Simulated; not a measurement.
# Scatterers in a linear Hf chain, part 5 of 5

Which defect blocks the current most, and in which spin?

DFT PBE, plane waves, PAW; relaxation of a chain's period (the session's first sound run).

So far. Step 8 (Relaxation of the scattering region, 13 atoms, defect F …): The largest force component on a free atom ends at 0.014 eV/Å, under the limit of 0.03. F ends nearest to Hf at 2.11 Å and Hf at 2.14 Å. 3 atoms of the wire itself, hydrogen apart, moved by over 0.45 Å, up to 0.67 Å.

## Step 10: The same system on other settings

This step: DFT PBE, plane waves, PAW; transmission of a junction in a chain; changed: output.transmission.temperature = 150.0, output.transmission.e_range = [-1, 1], output.transmission.de = 0.02.

System of this step: linear Hf chain, one atom moved sideways, not relaxed. The cell holds 12 atoms: 12 Hf. Its edges and angles: a = 7.500 Å, b = 7.500 Å, c = 31.203 Å, α = 90.0°, β = 90.0°, γ = 90.0°. Regions: held atoms, 8 atoms (8 Hf); free atoms, 4 atoms (4 Hf). Vacuum lies along a and b. The structure's axis is c.

The atoms of the transmission run (one atom moved sideways, not relaxed) are kept and the input is varied, to see whether the result depends on it. The ELF is not written this time.

input.yaml reads:

```yaml
crystal:
  lattice:
    - [7.5, 0.0, 0.0]
    - [0.0, 7.5, 0.0]
    - [0.0, 0.0, 31.2029100866]
  atoms:
    - { symbol: Hf, position: [0.5, 0.5, 0.0], spin: 0.06 }
    - { symbol: Hf, position: [0.5, 0.5, 0.083333333], spin: 0.06 }
    - { symbol: Hf, position: [0.5, 0.5, 0.166666667], spin: 0.06 }
    - { symbol: Hf, position: [0.5, 0.5, 0.25], spin: 0.06 }
    - { symbol: Hf, position: [0.5, 0.5, 0.333333333], spin: 0.06 }
    - { symbol: Hf, position: [0.5, 0.5, 0.416666667], spin: 0.06 }
    - { symbol: Hf, position: [0.66, 0.5, 0.5], spin: 0.06 }
    - { symbol: Hf, position: [0.5, 0.5, 0.583333333], spin: 0.06 }
    - { symbol: Hf, position: [0.5, 0.5, 0.666666667], spin: 0.06 }
    - { symbol: Hf, position: [0.5, 0.5, 0.75], spin: 0.06 }
    - { symbol: Hf, position: [0.5, 0.5, 0.833333333], spin: 0.06 }
    - { symbol: Hf, position: [0.5, 0.5, 0.916666667], spin: 0.06 }
magnetization:
  spin_polarized: true
kpoints:
  mp_grid: { grid: [1, 1, 4] }
scf:
  occupations: { method: fermi_dirac, width: 0.05 }
hamiltonian:
  xc: pbe
output:
  transmission:
    e_range: [-1, 1]
    de: 0.02
    kmesh: [1, 1]
    reduced_basis: true
    leads: [[11, 0]]
    temperature: 150.0
  dos: { projected: true, e_range: [-4, 3] }
  write_potential: true
  write_density: true
  volumetric_format: npy
```

Command:

```sh
> dft run input.yaml --threads 4 --pin off --max-ram 8192MiB --backend cpu --events-out ev --progress --plain --runs-dir out
```

Numbers of over 12 decimals in the logs are rounded to 6 here.

Output:

```text
[...]
Crystal: 12 atoms, lattice volume = 1755.164 Å³
Basis set: ecut = 420 eV, 34361 PW (Γ)
Bands: 188, of which v1, the nominal top of the filled ones, is band 156 counted from 1 (155 counted from 0)
Symmetry: 4 space group operations
[...]
k-points: 3 of 4
[...]
Starting moments: Σ|m| = 0.72 μB on 12 of 12 sites
[...]
SCF iter   1: F=—  HF=-188605.018137 eV  |F-HF|=—  |Δ(HF+E_count)|=         —  Δρ=1.47e-2 (↑1.45e-2 ↓1.47e-2)  dr2=2.67e1  dr2_m=2.82e-3  M=0.244 μB ∫|m|=0.245 μB  β_m=0.30  ethr=3.10e-3  ⟨swp⟩=6.3  Hψ=4046  notcnv=0
[...]
SCF iter  40: F=-188605.953440 eV  HF=-188605.953440 eV  |F-HF|=3.49e-10  |Δ(HF+E_count)|=   1.71e-8  Δρ=2.14e-7 (↑2.14e-7 ↓2.14e-7)  dr2=2.20e-9  dr2_m=6.09e-10  M=3.430 μB ∫|m|=4.708 μB  ethr=1.00e-12  ⟨swp⟩=4.0  Hψ=3300  notcnv=0
SCF 1 converged in 40 iterations: F = -188605.953440 eV  dr2 = 2.20e-9
[...]
transmission: 80 of 480 steps passed
transmission: 120 of 480 steps passed
[...]
transmission: 480 of 480 steps passed
[...]
SCF converged after 40 iterations
Magnetization: 3.4295 μB (157.7148 up, 154.2852 down)
Absolute magnetization: 4.7400 μB (∫|ρ↑−ρ↓|, with the PAW one-centre terms)
[...]
Per-site moments (μB) at R_I (Å): [(-0.00498044, 1.072600), (0.131036, 1.072600), (0.036601, 1.072600), (0.078938, 1.072600), (-0.015783, 1.072600), (0.116301, 1.072600), (0.723871, 1.181311), (0.116301, 1.072600), (-0.015783, 1.072600), (0.078938, 1.072600), (0.036601, 1.072600), (0.131036, 1.072600)]
Free energy (F): -188605.953440 eV
[...]
Internal energy: -188605.709384 eV  (E = F + TS)
E sigma→0 (E₀):  -188605.831412 eV
Entropy (-TS):   -0.244055 eV (-20.338 meV/atom)
Fermi energy:    0.364023 eV
[...]
--- Band table (eV; the first three rows and the last of 6) ---
  k-point 0 ↑: bands = [... 152 lower, -0.0838, -0.0037, 0.0740, 0.2196, 0.2649, 0.3253, 0.3902, 0.4307, ... 28 higher]
  k-point 1 ↑: bands = [... 152 lower, -0.0538, 0.0959, 0.1580, 0.2131, 0.3011, 0.3369, 0.4179, 0.4910, ... 28 higher]
  k-point 2 ↑: bands = [... 152 lower, -0.0078, 0.0225, 0.2237, 0.3182, 0.3194, 0.3761, 0.4631, 0.5114, ... 28 higher]
  k-point 2 ↓: bands = [... 152 lower, 0.1179, 0.4544, 0.4650, 0.4959, 0.5386, 0.5911, 0.6182, 0.6541, ... 28 higher]
--- Transmission ---
  basis      : 497 plane waves across, 40 finite elements along
  points     : 1, standing for a mesh of 1 x 1
[...]
channels       : 5.000000e0 up, 4.000000e0 down
    conductance    : none, the energies end too early or step too widely for 150 K: set another output.transmission.e_range or a lower de, or, where they end at an eighth of basis.ecutwfc, a higher one
  junction   : crystal 0 to crystal 0, 0.60 to 29.20 Å
    transmission   : 2.886071e0 up, 2.170499e0 down
[...]
```

Wall time 3.1 min (4 threads of AMD EPYC 9R45, shared host); peak memory 5.5 GiB; 11 min of CPU time.

This step gave:

```
energy at zero smearing                                       : -188605.8314 eV
total moment                                                  : 3.430 μB
absolute moment                                               : 4.740 μB
transmission at the energy nearest the Fermi level, spin up   : 2.886
transmission at the energy nearest the Fermi level, spin down : 2.170
```

Transmission against energy, zero at the Fermi level:

| energy (eV) | spin up | spin down |
| --- | --- | --- |
| -1.000 | 1.80 | 1.07 |
| -0.940 | 1.99 | 1.10 |
| -0.900 | 2.15 | 1.12 |
| -0.840 | 2.43 | 1.17 |
| -0.780 | 2.76 | 1.22 |
| -0.720 | 3.13 | 1.29 |
| -0.680 | 3.37 | 1.33 |
| -0.620 | 3.64 | 1.40 |
| -0.560 | 3.73 | 1.48 |
| -0.520 | 3.67 | 1.53 |
| -0.460 | 3.61 | 1.46 |
| -0.400 | 3.50 | 1.65 |
| -0.360 | 3.44 | 1.69 |
| -0.300 | 3.35 | 1.75 |
| -0.240 | 3.24 | 1.81 |
| -0.180 | 3.06 | 1.88 |
| -0.140 | 2.90 | 1.93 |
| -0.080 | 2.62 | 2.01 |
| -0.020 | 2.93 | 2.13 |
| 0.000 | 2.89 | 2.17 |
| 0.020 | 2.89 | 2.22 |
| 0.080 | 3.06 | 2.40 |
| 0.140 | 3.36 | 2.73 |
| 0.180 | 3.86 | 3.17 |
| 0.240 | 3.78 | 3.68 |
| 0.300 | 3.94 | 3.72 |
| 0.360 | 4.08 | 3.78 |
| 0.400 | 4.12 | 3.84 |
| 0.420 | 4.12 | 3.88 |
| 0.460 | 4.12 | 3.93 |
| 0.520 | 4.11 | 4.01 |
| 0.560 | 4.11 | 4.07 |
| 0.620 | 4.15 | 4.16 |
| 0.660 | 4.24 | 4.21 |
| 0.680 | 4.22 | 4.23 |
| 0.720 | 4.00 | 2.96 |
| 0.740 | 4.02 | 4.12 |
| 0.780 | 3.92 | 4.24 |
| 0.840 | 3.71 | 4.29 |
| 0.900 | 3.52 | 4.31 |
| 0.940 | 3.44 | 4.29 |
| 1.000 | 3.38 | 4.23 |

Open channels of the lead against energy, zero at the Fermi level:

| energy (eV) | spin up | spin down |
| --- | --- | --- |
| -1.000 | 4 | 3 |
| -0.940 | 4 | 4 |
| -0.900 | 4 | 4 |
| -0.840 | 4 | 4 |
| -0.780 | 4 | 4 |
| -0.720 | 4 | 4 |
| -0.680 | 4 | 4 |
| -0.620 | 4 | 4 |
| -0.560 | 4 | 4 |
| -0.520 | 4 | 4 |
| -0.460 | 4 | 4 |
| -0.400 | 4 | 4 |
| -0.360 | 4 | 4 |
| -0.300 | 4 | 4 |
| -0.240 | 4 | 4 |
| -0.180 | 4 | 4 |
| -0.140 | 4 | 4 |
| -0.080 | 4 | 4 |
| -0.020 | 5 | 4 |
| 0.000 | 5 | 4 |
| 0.020 | 5 | 4 |
| 0.080 | 5 | 4 |
| 0.140 | 5 | 5 |
| 0.180 | 5 | 6 |
| 0.240 | 6 | 6 |
| 0.300 | 6 | 6 |
| 0.360 | 6 | 6 |
| 0.400 | 6 | 6 |
| 0.460 | 6 | 6 |
| 0.520 | 6 | 6 |
| 0.560 | 6 | 6 |
| 0.620 | 6 | 6 |
| 0.680 | 6 | 6 |
| 0.720 | 6 | 4 |
| 0.780 | 6 | 6 |
| 0.840 | 6 | 6 |
| 0.900 | 6 | 6 |
| 0.940 | 6 | 6 |
| 1.000 | 6 | 6 |

It took 3.1 min against 2.8 min for the run it varies; the program gives no conductance for this window, step and temperature, so that result is lost.

The two runs compared:

| quantity | this run | the run it varies | difference |
| --- | --- | --- | --- |
| transmission at the energy nearest the Fermi level, spin up | 2.8861 | 2.8913 | -0.00518 |
| transmission at the energy nearest the Fermi level, spin down | 2.1705 | 2.1592 | 0.0113 |

## Step 11: What came out

- conductance of the perfect wire: 4.49 G₀
- conductance, one atom moved sideways, not relaxed: 2.53 G₀
- thermopower, one atom moved sideways, not relaxed: -6.61 μV/K

Summed over the computed window, 61 % of the lead's open channels pass the defect; the conductance at 300 K is 2.53 G₀. With one atom moved sideways, not relaxed, 57 % of the conductance of that run's own lead (4.42 G₀) is left. The transmission with one Hf replaced by W was not obtained (refused). The transmission with F placed at the side, bridge site was not obtained (refused). Transport is coherent and elastic here: the atoms are frozen, so scattering by vibrations plays no part. With F placed at the side, bridge site several atoms of the wire itself moved far in the relaxation, so the changed stretch between the held leads may scatter as well as the defect. Adsorbates are named by the site where they were placed; the distances after each relaxation show where they ended. The free region is short: held atoms still bear up to 0.7 eV/Å after a relaxation, and in that cell it isn't centred on the defect. Spin-orbit coupling is left out, which matters for the bands of heavy atoms. No search over magnetic orders was made; another may lie lower. In 2 runs the program finds the step of the lead's Hamiltonian too large, so longer leads may change the transmission. One term of the program's error estimate for a conductance, of a junction or of the perfect wire, reaches 15 % in this session. For the perfect chain only parallel moments were started; its antiparallel and spiral orders were not tested. The lead's cell of one atom keeps the chain straight and evenly spaced; a zigzag or dimerised form may lie lower.

[Logs are printed without paths, hosts, clocks, repeated set-up lines and the standing remarks that a program may print on its own settings, such as how far it seeks lower states.]

[Hosts, paths, dates, database ids (printed as entryN), source tags and the programs' standing remarks are cut or masked in the printed files.]
